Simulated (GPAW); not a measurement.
Records of electronic-structure calculations.

```xyz
12
Lattice="9.000 0.000 0.000 0.000 9.000 0.000 0.000 0.000 24.860" Properties=species:S:1:pos:R:3 subject="A Fe chain with a Pt atom on top of one atom: transmission at several levels" method="GPAW LCAO, PAW setups; Landauer transmission from Green's functions with principal layers (ASE), zero bias (and 1 further level or step)" program="GPAW 26.7.0" settings_of_one_run="DZP basis, PBE, grid spacing 0.18 Å, smearing width 0.1 eV, energies (-2, 2, 0.05) eV, broadening 0.0001 eV, 1×1×3 SCF mesh, 17 k-points along the leads, period 6.78 Å, temperature 77 K, bias (0.1, 0.2, 0.5, 1, 1.5, 2) V, collinear spin, starting moments 3 3 3 3 3 3 0 3 3 3 3 3 μB" cost="6 runs, 22 min in all on 1 thread of Arm Neoverse V2, shared host (the runs of this entry)" notes="The geometry was built from estimated bond lengths and not relaxed, so the numbers describe this model structure. Spin-orbit coupling is left out, which matters for the heavy atoms here. The currents use the zero-bias T(E) throughout, which holds only while the bias is small against the distance to the nearest feature. One magnetic start was tried; another order may lie lower." conductance="1.21 G₀" transmission_at_the_fermi_level_mean_of_the_spins="1.20"
Fe    4.500    4.500    1.130
Fe    4.500    4.500    3.390
Fe    4.500    4.500    5.650
Fe    4.500    4.500    7.910
Fe    4.500    4.500   10.170
Fe    4.500    4.500   12.430
Pt    6.690    4.500   12.430
Fe    4.500    4.500   14.690
Fe    4.500    4.500   16.950
Fe    4.500    4.500   19.210
Fe    4.500    4.500   21.470
Fe    4.500    4.500   23.730
```

[Logs are printed without paths, hosts, clocks, repeated set-up lines and the standing remarks that a program may print on its own settings, such as how far it seeks lower states.]

[Hosts, paths, dates, database ids (printed as entryN), source tags and the programs' standing remarks are cut or masked in the printed files.]
